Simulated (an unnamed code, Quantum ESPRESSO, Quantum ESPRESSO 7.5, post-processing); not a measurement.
**vacuum gap of 5.0 Å between two Pd(100) faces: ballistic transmission**

Aim: the zero-bias transmission with pwcond for this junction: vacuum gap of 5.0 Å between two Pd(100) faces.

Program: Quantum ESPRESSO 7.5. Level of theory: plane-wave DFT, PBE, GBRV ultrasoft pseudopotentials (cross-check by the unnamed code with PAW datasets). Results are calculated unless marked as measured.

This is a report of a sequence of runs, with most program output left out.

**1. Starting point**

The cell holds 16 atoms: 16 Pd. Cell: a = 2.786 Å, b = 2.786 Å, c = 34.550 Å, α = 90.0°, β = 90.0°, γ = 90.0°. It derives from Pd. Regions: left lead, 8 atoms (8 Pd); right lead, 8 atoms (8 Pd). The structure is stacked along c, and the current runs across the ab planes.

As a file:

```cif
data_structure
_symmetry_space_group_name_H-M 'P 1'
_symmetry_Int_Tables_number 1
_cell_length_a 2.7860
_cell_length_b 2.7860
_cell_length_c 34.5500
_cell_angle_alpha 90.000
_cell_angle_beta 90.000
_cell_angle_gamma 90.000
_cell_volume 268.17
loop_
_atom_site_label
_atom_site_type_symbol
_atom_site_fract_x
_atom_site_fract_y
_atom_site_fract_z
_atom_site_occupancy
Pd1 Pd 0.00000 0.00000 0.00000 1
Pd2 Pd 0.50000 0.50000 0.05702 1
Pd3 Pd 0.00000 0.00000 0.11404 1
Pd4 Pd 0.50000 0.50000 0.17106 1
Pd5 Pd 0.00000 0.00000 0.22808 1
Pd6 Pd 0.50000 0.50000 0.28509 1
Pd7 Pd 0.00000 0.00000 0.34211 1
Pd8 Pd 0.50000 0.50000 0.39913 1
Pd9 Pd 0.00000 0.00000 0.54385 1
Pd10 Pd 0.50000 0.50000 0.60087 1
Pd11 Pd 0.00000 0.00000 0.65789 1
Pd12 Pd 0.50000 0.50000 0.71491 1
Pd13 Pd 0.00000 0.00000 0.77192 1
Pd14 Pd 0.50000 0.50000 0.82894 1
Pd15 Pd 0.00000 0.00000 0.88596 1
Pd16 Pd 0.50000 0.50000 0.94298 1
```

**2. Self-consistent run**

One periodic cell holds a stretch of lead, the junction and more lead; the atoms stay as built.

The input, scf.in:

```
&control
  prefix = 'scf'
  outdir = './out'
  pseudo_dir = './pseudo'
  calculation = 'scf'
  tprnfor = .true.
/
&system
  ibrav = 0
  nat = 16
  ntyp = 1
  ecutwfc = 40
  ecutrho = 200
  occupations = 'smearing'
  smearing = 'mv'
  degauss = 0.01
/
&electrons
  conv_thr = 1e-07
  mixing_beta = 0.25
  electron_maxstep = 120
  mixing_mode = 'local-TF'
/
ATOMIC_SPECIES
  Pd  106.4200  pd_pbe_v1.4.uspp.F.UPF
CELL_PARAMETERS angstrom
  2.78600071787500 0.00000000000000 0.00000000000000
  0.00000000000000 2.78600071787500 0.00000000000000
  0.00000000000000 0.00000000000000 34.55000000000000
ATOMIC_POSITIONS crystal
  Pd  0.000000000000 0.000000000000 0.000000000000
  Pd  0.500000000000 0.500000000000 0.057018813314
  Pd  0.000000000000 0.000000000000 0.114037626628
  Pd  0.500000000000 0.500000000000 0.171056439942
  Pd  0.000000000000 0.000000000000 0.228075253256
  Pd  0.500000000000 0.500000000000 0.285094066570
  Pd  0.000000000000 0.000000000000 0.342112879884
  Pd  0.500000000000 0.500000000000 0.399131693198
  Pd  0.000000000000 0.000000000000 0.543849493488
  Pd  0.500000000000 0.500000000000 0.600868306802
  Pd  0.000000000000 0.000000000000 0.657887120116
  Pd  0.500000000000 0.500000000000 0.714905933430
  Pd  0.000000000000 0.000000000000 0.771924746744
  Pd  0.500000000000 0.500000000000 0.828943560058
  Pd  0.000000000000 0.000000000000 0.885962373372
  Pd  0.500000000000 0.500000000000 0.942981186686
K_POINTS automatic
  9 9 1 0 0 0
```

Run with:

```
OMP_NUM_THREADS=1 mpirun -n 4 pw.x -nk 4 -in scf.in > scf.out
```

Read from the output:

* free energy: -43254.2504 eV
* Fermi energy: 15.80 eV

The run needed 15 iterations to bring the estimated error under 1e-07 Ry; the largest force on any atom, held or free, is 0.08 eV/Å.

**3. The open system**

prefixt takes both regions from one run: the lead from 0 to bdl, the scattering region from bdl to bds (units of alat). ikind = 1 puts the same lead on both sides. The program's T_tot counts both spins in a run without spin; the tables below give T per spin.

The input, cond.in:

```
&inputcond
  outdir = './out'
  prefixt = 'scf'
  tran_file = 'cond.dat'
  bdl = 2.8284271247
  bds = 12.4012889797
  ikind = 1
  ewind = 4.0
  epsproj = 1e-05
  nz1 = 7
  energy0 = 0.4
  denergy = -0.4
/
15
  0.00000000 0.00000000 0.01562500
  0.00000000 0.12500000 0.06250000
  0.00000000 0.25000000 0.06250000
  0.00000000 0.37500000 0.06250000
  0.00000000 0.50000000 0.03125000
  0.12500000 0.12500000 0.06250000
  0.12500000 0.25000000 0.12500000
  0.12500000 0.37500000 0.12500000
  0.12500000 0.50000000 0.06250000
  0.25000000 0.25000000 0.06250000
  0.25000000 0.37500000 0.12500000
  0.25000000 0.50000000 0.06250000
  0.37500000 0.37500000 0.06250000
  0.37500000 0.50000000 0.06250000
  0.50000000 0.50000000 0.01562500
3
```

Run with:

```
OMP_NUM_THREADS=1 mpirun -n 4 pwcond.x -in cond.in > cond.out
```

The run finished, but its numbers are not taken as the system's. The fault: channel counts that the second code doesn't bear out, a failure of the reduced basis or of the integration along z.

**4. The open system**

cond.w.in, as its differences from the input of step 3:

```diff
@@ -3,3 +3,3 @@
   prefixt = 'scf'
-  tran_file = 'cond.dat'
+  tran_file = 'cond.w.dat'
   bdl = 2.8284271247
@@ -7,4 +7,4 @@
   ikind = 1
-  ewind = 4.0
-  epsproj = 1e-05
+  ewind = 6.0
+  epsproj = 1e-07
   nz1 = 7
```

Run with:

```
OMP_NUM_THREADS=1 mpirun -n 4 pwcond.x -in cond.w.in > cond.w.out
```

The run finished, but its numbers are not taken as the system's. The fault: channel counts that differ from the second code's on over 12 % of the mesh's weight.

**5. Cross-check with the unnamed code**

As a check, the same structure is run in the unnamed code.

Level of this step: plane-wave DFT, PBE, unnamed-code PAW (unnamed code).

The input, input.yaml:

```yaml
crystal:
  lattice:
    - [2.7860007179, 0.0, 0.0]
    - [0.0, 2.7860007179, 0.0]
    - [0.0, 0.0, 34.55]
  atoms:
    - { symbol: Pd, position: [0.0, 0.0, 0.0] }
    - { symbol: Pd, position: [0.5, 0.5, 0.0570188133] }
    - { symbol: Pd, position: [0.0, 0.0, 0.1140376266] }
    - { symbol: Pd, position: [0.5, 0.5, 0.1710564399] }
    - { symbol: Pd, position: [0.0, 0.0, 0.2280752533] }
    - { symbol: Pd, position: [0.5, 0.5, 0.2850940666] }
    - { symbol: Pd, position: [0.0, 0.0, 0.3421128799] }
    - { symbol: Pd, position: [0.5, 0.5, 0.3991316932] }
    - { symbol: Pd, position: [0.0, 0.0, 0.5438494935] }
    - { symbol: Pd, position: [0.5, 0.5, 0.6008683068] }
    - { symbol: Pd, position: [0.0, 0.0, 0.6578871201] }
    - { symbol: Pd, position: [0.5, 0.5, 0.7149059334] }
    - { symbol: Pd, position: [0.0, 0.0, 0.7719247467] }
    - { symbol: Pd, position: [0.5, 0.5, 0.8289435601] }
    - { symbol: Pd, position: [0.0, 0.0, 0.8859623734] }
    - { symbol: Pd, position: [0.5, 0.5, 0.9429811867] }
kpoints:
  mp_grid: { grid: [9, 9, 1] }
hamiltonian:
  xc: pbe
scf:
  occupations: { method: fermi_dirac, width: 0.1 }
  convergence: { dr2_threshold: 1.0e-08 }
output:
  transmission: { leads: [[0, 2]], e_range: [-0.4, 0.4], de: 0.4, kmesh: [8, 8] }
  write_potential: true
  write_density: true
  volumetric_format: npy
  elf: true
```

Run with:

```
dft run input.yaml --threads 4 --pin off --max-ram 8192MiB --backend cpu --events-out ev --progress --plain --runs-dir out
```

The job ended after 24 s (4 threads; peak memory 1.3 GiB).

Numbers from this step:

```
free energy                                  : -111564.7089 eV
energy at zero smearing                      : -111564.1690 eV
smearing term TS                             : 1.080 eV
Fermi energy                                 : 16.79 eV
symmetry operations                          : 16
transmission at the Fermi level, one spin    : 0.05650
lead channels at the Fermi level, one spin   : 1.578
step of the lead's Hamiltonian over a period : 0.4 meV
```

Per spin; mean over the k mesh across the current. Table of transmission, zone mean by energy, zero at the Fermi level:

```csv
energy (eV),"transmission, zone mean"
-0.400,0.0767
0.000,0.0565
0.400,0.0564
```

Per spin; mean over the k mesh across the current. Table of open channels, zone mean by energy, zero at the Fermi level:

```
energy (eV)  open channels, zone mean
     -0.400                      2.31
      0.000                      1.58
      0.400                     0.703
```

Electrostatic potential energy in the ca plane at fractional y = 0.000, with atoms of Pd within 0.2 Å of it. With pseudopotentials it is smooth inside the atoms' cores, unlike the true potential.

Ten even steps from '0' (-44 eV) to '9' (22 eV), each cell a mean:
```
99998510158999999999999962004899998510148999
99999743479999999999999975336999999743479999
99999987899999999999999998778999999987789999
99999999999999999999999999999999999999999999
99999988899999999999999999889999999988899999
99999865689999999999999986557999999865589999
99998620258999999999999963115899999620258999
99998400048999999999999851003899998400048999
```
Columns run along c (16.0 Å, from fractional 0.27 to 0.73 of the cell; values clipped at the 3rd and 97th percentile), rows up along a (2.8 Å). Atoms in or near the plane, at fractional coordinates: Pd at (0.34, 0.00), Pd at (0.54, 0.00), Pd at (0.66, 0.00).

ELF in the ca plane at fractional y = 0.000, with atoms of Pd within 0.2 Å of it. It is the smooth field of the valence electrons, not physical close to the nuclei.

Values, 5 rows by 16 columns, each cell a mean:
```
0.17 0.22 0.47 0.37 0.17 0.13 0.04 0.03 0.21 0.47 0.37 0.16 0.24 0.47 0.35 0.16
0.19 0.20 0.30 0.22 0.19 0.16 0.05 0.02 0.14 0.30 0.22 0.19 0.20 0.30 0.22 0.19
0.20 0.21 0.20 0.20 0.20 0.17 0.05 0.02 0.13 0.20 0.20 0.20 0.21 0.20 0.21 0.20
0.18 0.20 0.39 0.27 0.18 0.15 0.05 0.02 0.16 0.40 0.27 0.18 0.20 0.41 0.26 0.18
0.16 0.23 0.43 0.40 0.17 0.12 0.04 0.03 0.24 0.43 0.39 0.16 0.26 0.43 0.38 0.16
```
Columns run along c (16.0 Å, from fractional 0.27 to 0.73 of the cell), rows up along a (2.8 Å). Atoms in or near the plane, at fractional coordinates: Pd at (0.34, 0.00), Pd at (0.54, 0.00), Pd at (0.66, 0.00).

**6. All levels side by side**

All levels:

```csv
step,T at the Fermi level (per spin),conductance (G0),r.m.s. T(E) from the first,CPU time of the step (s),peak memory (GiB)
unnamed code,0.0565,-,0,87.59,1.255
pwcond,0.0543,0.0543,0.003242,-,-
"pwcond, changed setting",0.05826,0.05826,0.006962,-,-
```

Per spin; mean over the k mesh across the current. The transmission, zone mean by energy, zero at the Fermi level:

```csv
energy (eV),unnamed code,pwcond,"pwcond, changed setting"
-0.400,0.0767,0.0813,0.0886
0.000,0.0565,0.0543,0.0583
0.400,0.0564,0.0541,0.0562
```

**7. Summary of results**

```
conductance by pwcond, in doubt : 0.0543 G₀
conductance by unnamed          : 0.0565 G₀
```

In words: pwcond (PBE, GBRV ultrasoft) gives 0.0543 G₀ and the unnamed code (PAW) 0.0565 G₀ a cell at the Fermi level; the pwcond value is in doubt, since it shows channel counts that the second code doesn't bear out, a failure of the reduced basis or of the integration along z. No independent third code was run. The geometry is as built, not relaxed, and the leads are short.

[Logs are printed without paths, hosts, clocks, repeated set-up lines and the standing remarks that a program may print on its own settings, such as how far it seeks lower states.]

[Hosts, paths, dates, database ids (printed as entryN), source tags and the programs' standing remarks are cut or masked in the printed files.]

[Maps of the electrostatic potential energy from the unnamed code leave out the sawtooth potential of an applied field or a dipole correction, so their vacuum need not be flat; planar profiles and work functions include it.]
